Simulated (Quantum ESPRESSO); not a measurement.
# GaP/InP(110) interfaces, stepped through the in-plane cubic lattice constant, part 6 of 11

What law, if any, do the results for GaP/InP(110) interfaces follow against the in-plane cubic lattice constant?

Quantum ESPRESSO 7.5; plane-wave DFT, LDA, GBRV ultrasoft pseudopotentials.

So far. Step 5 (Relaxing cell and ions, 5.371 Å):  The last row is no step: it is a fresh SCF in the final cell with a new plane-wave basis, -3 meV from the row before. Step 6 (SCF with pw.x, 5.371 Å): By band count these two levels touch or overlap: there is no gap, and they are no band edges.

## (11) Variable-cell relaxation, 5.445 Å

System of this step: GaP, held at a = 5.445 Å in the (110) plane. Symmetry: Imm2, No. 44, orthorhombic system. The conventional cell has a = 3.819 Å, b = 3.850 Å, c = 5.445 Å, α = 90.00°, β = 90.00°, γ = 90.00°. Ga has 4 P at 2.35 to 2.36 Å nearest. Nearest to P lie 4 Ga at 2.35 to 2.36 Å. Farther neighbours are not listed.

The input, m1.first.relax.in:

```
&control
  prefix = 'm1.first.relax'
  outdir = './out'
  pseudo_dir = './pseudo'
  nstep = 70
  forc_conv_thr = 0.0004
  calculation = 'vc-relax'
/
&system
  ibrav = 0
  nat = 4
  ntyp = 2
  ecutwfc = 48
  ecutrho = 240
  occupations = 'smearing'
  smearing = 'fd'
  degauss = 0.002
/
&electrons
  conv_thr = 1e-09
  mixing_beta = 0.4
  electron_maxstep = 120
/
&ions
/
&cell
  cell_dofree = 'z'
  press_conv_thr = 0.4
/
ATOMIC_SPECIES
  Ga  69.7230  ga_lda_v1.4.uspp.F.UPF
  P   30.9738  p_lda_v1.5.uspp.F.UPF
CELL_PARAMETERS angstrom
  5.44500000000000 0.00000000000000 0.00000000000000
  0.00000000000000 3.85019642356075 0.00000000000000
  0.00000000000000 0.00000000000000 3.81939485217227
ATOMIC_POSITIONS crystal
  Ga  0.000000000000 0.000000000000 0.000000000000
  P   0.250000000000 0.500000000000 0.000000000000
  Ga  0.500000000000 0.500000000000 0.500000000000
  P   0.750000000000 0.000000000000 0.500000000000
K_POINTS automatic
  3 4 4 0 0 0
```

Started as:

```sh
> OMP_NUM_THREADS=1 mpirun -n 4 pw.x -nk 2 -in m1.first.relax.in > m1.first.relax.out
```

Log:

```text
[banner, memory and clock lines left out]
Program PWSCF v.7.5 starts
[...]
Message from routine setup:
[...]
number of electrons       =        48.00
     number of Kohn-Sham states=           29
     kinetic-energy cutoff     =      48.0000  Ry
     charge density cutoff     =     240.0000  Ry
[...]
number of k points=    18  Fermi-Dirac smearing, width (Ry)=  0.0020
[...]
Dense  grid:    33855 G-vectors     FFT dimensions: (  54,  36,  36)
[...]
Starting wfcs are   32 randomized atomic wfcs
[...]
estimated scf accuracy    <      14.09173159 Ry
[...]
estimated scf accuracy    <       1.85645882 Ry
[...]
estimated scf accuracy    <       0.19676048 Ry
[...]
estimated scf accuracy    <       0.00447492 Ry
[...]
estimated scf accuracy    <       0.00067486 Ry
[...]
estimated scf accuracy    <       0.00027452 Ry
[...]
estimated scf accuracy    <       0.00000974 Ry
[...]
estimated scf accuracy    <       0.00000255 Ry
[...]
estimated scf accuracy    <       0.00000015 Ry
[...]
estimated scf accuracy    <          1.9E-09 Ry
[...]
estimated scf accuracy    <          2.8E-09 Ry
[...]
the Fermi energy is     8.3899 ev
!    total energy              =    -861.18317762 Ry
     estimated scf accuracy    <          1.3E-10 Ry
     smearing contrib. (-TS)   =      -0.00000000 Ry
     internal energy E=F+TS    =    -861.18317762 Ry
[...]
one-electron contribution =    -790.96590623 Ry
     hartree contribution      =     411.79061087 Ry
     xc contribution           =    -107.40259266 Ry
     ewald contribution        =    -374.60528959 Ry
     convergence has been achieved in  12 iterations
[...]
Total force =     0.004533     Total SCF correction =     0.000009
[...]
estimated scf accuracy    <       0.00000075 Ry
[...]
estimated scf accuracy    <       0.00000013 Ry
[...]
estimated scf accuracy    <       0.00000001 Ry
[...]
estimated scf accuracy    <          1.6E-09 Ry
[...]
the Fermi energy is     8.4114 ev
!    total energy              =    -861.18322186 Ry
     estimated scf accuracy    <          9.9E-11 Ry
     smearing contrib. (-TS)   =      -0.00000000 Ry
     internal energy E=F+TS    =    -861.18322186 Ry
[...]
one-electron contribution =    -790.71865931 Ry
     hartree contribution      =     411.69183881 Ry
     xc contribution           =    -107.40529934 Ry
     ewald contribution        =    -374.75110202 Ry
     convergence has been achieved in   5 iterations
[...]
Total force =     0.003351     Total SCF correction =     0.000051
[...]
estimated scf accuracy    <       0.00000087 Ry
[...]
estimated scf accuracy    <       0.00000015 Ry
[...]
estimated scf accuracy    <       0.00000001 Ry
[...]
estimated scf accuracy    <          1.9E-09 Ry
[...]
estimated scf accuracy    <          1.2E-10 Ry
[...]
the Fermi energy is     8.4350 ev
!    total energy              =    -861.18325606 Ry
     estimated scf accuracy    <          3.9E-12 Ry
     smearing contrib. (-TS)   =      -0.00000000 Ry
     internal energy E=F+TS    =    -861.18325606 Ry
[...]
one-electron contribution =    -790.44634060 Ry
     hartree contribution      =     411.58317677 Ry
     xc contribution           =    -107.40828674 Ry
     ewald contribution        =    -374.91180550 Ry
     convergence has been achieved in   6 iterations
[...]
Total force =     0.002228     Total SCF correction =     0.000011
[...]
estimated scf accuracy    <       0.00000194 Ry
[...]
estimated scf accuracy    <       0.00000034 Ry
[...]
estimated scf accuracy    <       0.00000003 Ry
[...]
estimated scf accuracy    <          4.7E-09 Ry
[...]
estimated scf accuracy    <          2.7E-10 Ry
[...]
estimated scf accuracy    <          1.2E-11 Ry
[...]
the Fermi energy is     8.4700 ev
!    total energy              =    -861.18328150 Ry
     estimated scf accuracy    <          1.4E-12 Ry
     smearing contrib. (-TS)   =      -0.00000000 Ry
     internal energy E=F+TS    =    -861.18328150 Ry
[...]
one-electron contribution =    -790.03645719 Ry
     hartree contribution      =     411.41957427 Ry
     xc contribution           =    -107.41276641 Ry
     ewald contribution        =    -375.15363216 Ry
     convergence has been achieved in   7 iterations
[...]
Total force =     0.000498     Total SCF correction =     0.000001
[...]
estimated scf accuracy    <       0.00000020 Ry
[...]
estimated scf accuracy    <       0.00000003 Ry
[...]
estimated scf accuracy    <          3.1E-09 Ry
[...]
estimated scf accuracy    <          5.6E-10 Ry
[...]
estimated scf accuracy    <          2.5E-11 Ry
[...]
the Fermi energy is     8.4810 ev
!    total energy              =    -861.18328260 Ry
     estimated scf accuracy    <          1.3E-12 Ry
     smearing contrib. (-TS)   =      -0.00000000 Ry
     internal energy E=F+TS    =    -861.18328260 Ry
[...]
one-electron contribution =    -789.90410298 Ry
     hartree contribution      =     411.36672571 Ry
     xc contribution           =    -107.41420703 Ry
     ewald contribution        =    -375.23169831 Ry
     convergence has been achieved in   6 iterations
[...]
Total force =     0.000026     Total SCF correction =     0.000004
[...]
number of electrons       =        48.00
     number of Kohn-Sham states=           29
     kinetic-energy cutoff     =      48.0000  Ry
     charge density cutoff     =     240.0000  Ry
[...]
number of k points=    18  Fermi-Dirac smearing, width (Ry)=  0.0020
[...]
Dense  grid:    33655 G-vectors     FFT dimensions: (  54,  36,  36)
[...]
Starting wfcs are   32 randomized atomic wfcs
[...]
estimated scf accuracy    <      15.47711073 Ry
[...]
estimated scf accuracy    <       2.33668036 Ry
[...]
estimated scf accuracy    <       0.26427400 Ry
[...]
estimated scf accuracy    <       0.00297144 Ry
[...]
estimated scf accuracy    <       0.00064600 Ry
[...]
estimated scf accuracy    <       0.00031326 Ry
[...]
estimated scf accuracy    <       0.00000119 Ry
[...]
estimated scf accuracy    <       0.00000362 Ry
[...]
estimated scf accuracy    <       0.00000006 Ry
[...]
estimated scf accuracy    <          1.0E-08 Ry
[...]
estimated scf accuracy    <          3.2E-09 Ry
[...]
estimated scf accuracy    <          2.0E-10 Ry
[...]
the Fermi energy is     8.4683 ev
!    total energy              =    -861.18323208 Ry
     estimated scf accuracy    <          3.9E-12 Ry
     smearing contrib. (-TS)   =      -0.00000000 Ry
     internal energy E=F+TS    =    -861.18323208 Ry
[...]
one-electron contribution =    -789.90406048 Ry
     hartree contribution      =     411.36674062 Ry
     xc contribution           =    -107.41421391 Ry
     ewald contribution        =    -375.23169831 Ry
     convergence has been achieved in  13 iterations
[...]
Total force =     0.000023     Total SCF correction =     0.000002
[...]
```

Elapsed: 53 s, on 4 MPI ranks of Arm Neoverse V1, shared host; peak memory 0.35 GiB; 3.5 min of CPU time.

Relaxation path:

```tsv
step	energy less that of the first step (eV)	largest force (eV/Å)	volume (Å³)
1	0.0000	0.0584	80.07
2	-0.0006	0.0431	79.98
3	-0.0011	0.0287	79.88
4	-0.0014	0.0064	79.72
5	-0.0014	0.0004	79.67
6	-0.0007	0.0003	79.67
```

```tsv
cell as run	before	after	change
a (Å)	5.445	5.445	+0.0 %
b (Å)	3.850	3.850	+0.0 %
c (Å)	3.819	3.800	-0.5 %
volume (Å³/atom)	20.02	19.92	-0.5 %
```

The relaxed structure:

```xyz
4
Lattice="5.4450 0.0000 0.0000 0.0000 3.8502 0.0000 0.0000 0.0000 3.8004" Properties=species:S:1:pos:R:3 pbc="T T T"
Ga    0.0049    0.0000    0.0000
P     1.3564    1.9251    0.0000
Ga    2.7274    1.9251    1.9002
P     4.0789    0.0000    1.9002
```

 The last row is no step: it is a fresh SCF in the final cell with a new plane-wave basis, +1 meV from the row before.

This step gave:

| Property | Result |
| --- | --- |
| free energy | -11716.9948 eV |
| Fermi energy | 8.468 eV |

## (12) Self-consistent run, 5.445 Å

The input, m1.first.bulk.in:

```
&control
  prefix = 'm1.first.bulk'
  outdir = './out'
  pseudo_dir = './pseudo'
  calculation = 'scf'
  tprnfor = .true.
/
&system
  ibrav = 0
  nat = 4
  ntyp = 2
  ecutwfc = 40
  ecutrho = 200
  occupations = 'smearing'
  smearing = 'fd'
  degauss = 0.002
  nbnd = 28
/
&electrons
  conv_thr = 1e-09
  mixing_beta = 0.4
  electron_maxstep = 120
/
ATOMIC_SPECIES
  Ga  69.7230  ga_lda_v1.4.uspp.F.UPF
  P   30.9738  p_lda_v1.5.uspp.F.UPF
CELL_PARAMETERS angstrom
  5.44500000000000 0.00000000000000 0.00000000000000
  0.00000000000000 3.85019642400000 0.00000000000000
  0.00000000000000 0.00000000000000 3.80037571900000
ATOMIC_POSITIONS crystal
  Ga  0.000893796300 0.000000000000 0.000000000000
  P   0.249105993500 0.500000000000 0.000000000000
  Ga  0.500894222900 0.500000000000 0.500000000000
  P   0.749105987300 0.000000000000 0.500000000000
K_POINTS automatic
  6 8 8 0 0 0
```

Started as:

```sh
> OMP_NUM_THREADS=1 mpirun -n 4 pw.x -nk 4 -in m1.first.bulk.in > m1.first.bulk.out
```

Log:

```text
[banner, memory and clock lines left out]
Program PWSCF v.7.5 starts
[...]
Message from routine setup:
[...]
number of electrons       =        48.00
     number of Kohn-Sham states=           28
     kinetic-energy cutoff     =      40.0000  Ry
     charge density cutoff     =     200.0000  Ry
[...]
number of k points=   100  Fermi-Dirac smearing, width (Ry)=  0.0020
[...]
Dense  grid:    25675 G-vectors     FFT dimensions: (  48,  36,  36)
[...]
Starting wfcs are   32 randomized atomic wfcs
[...]
estimated scf accuracy    <      14.18147278 Ry
[...]
estimated scf accuracy    <       1.88657291 Ry
[...]
estimated scf accuracy    <       0.20302681 Ry
[...]
estimated scf accuracy    <       0.00855716 Ry
[...]
estimated scf accuracy    <       0.00032635 Ry
[...]
estimated scf accuracy    <       0.00031768 Ry
[...]
estimated scf accuracy    <       0.00000055 Ry
[...]
estimated scf accuracy    <       0.00000420 Ry
[...]
estimated scf accuracy    <       0.00000003 Ry
[...]
estimated scf accuracy    <          4.0E-09 Ry
[...]
the Fermi energy is     8.5138 ev
!    total energy              =    -861.18622594 Ry
     estimated scf accuracy    <          8.1E-11 Ry
     smearing contrib. (-TS)   =      -0.00000000 Ry
     internal energy E=F+TS    =    -861.18622594 Ry
[...]
one-electron contribution =    -789.90878239 Ry
     hartree contribution      =     411.36480871 Ry
     xc contribution           =    -107.41055396 Ry
     ewald contribution        =    -375.23169830 Ry
     convergence has been achieved in  11 iterations
[...]
Total force =     0.000101     Total SCF correction =     0.000004
[...]
```

It took 39 s on 4 MPI ranks; peak memory 0.4 GiB; 2.6 min of CPU time.

This step gave:

| Property | Result |
| --- | --- |
| free energy | -11717.0355 eV |
| Fermi energy | 8.514 eV |
| valence top, on the run's zero | 7.759 eV |
| conduction bottom, on the run's zero | 9.129 eV |
| gap by band count | 1.370 eV |

[end of part 6 of 11]

[Logs are printed without paths, hosts, clocks, repeated set-up lines and the standing remarks that a program may print on its own settings, such as how far it seeks lower states.]

[Hosts, paths, dates, database ids (printed as entryN), source tags and the programs' standing remarks are cut or masked in the printed files.]

[Maps of the electrostatic potential energy from the unnamed code leave out the sawtooth potential of an applied field or a dipole correction, so their vacuum need not be flat; planar profiles and work functions include it.]
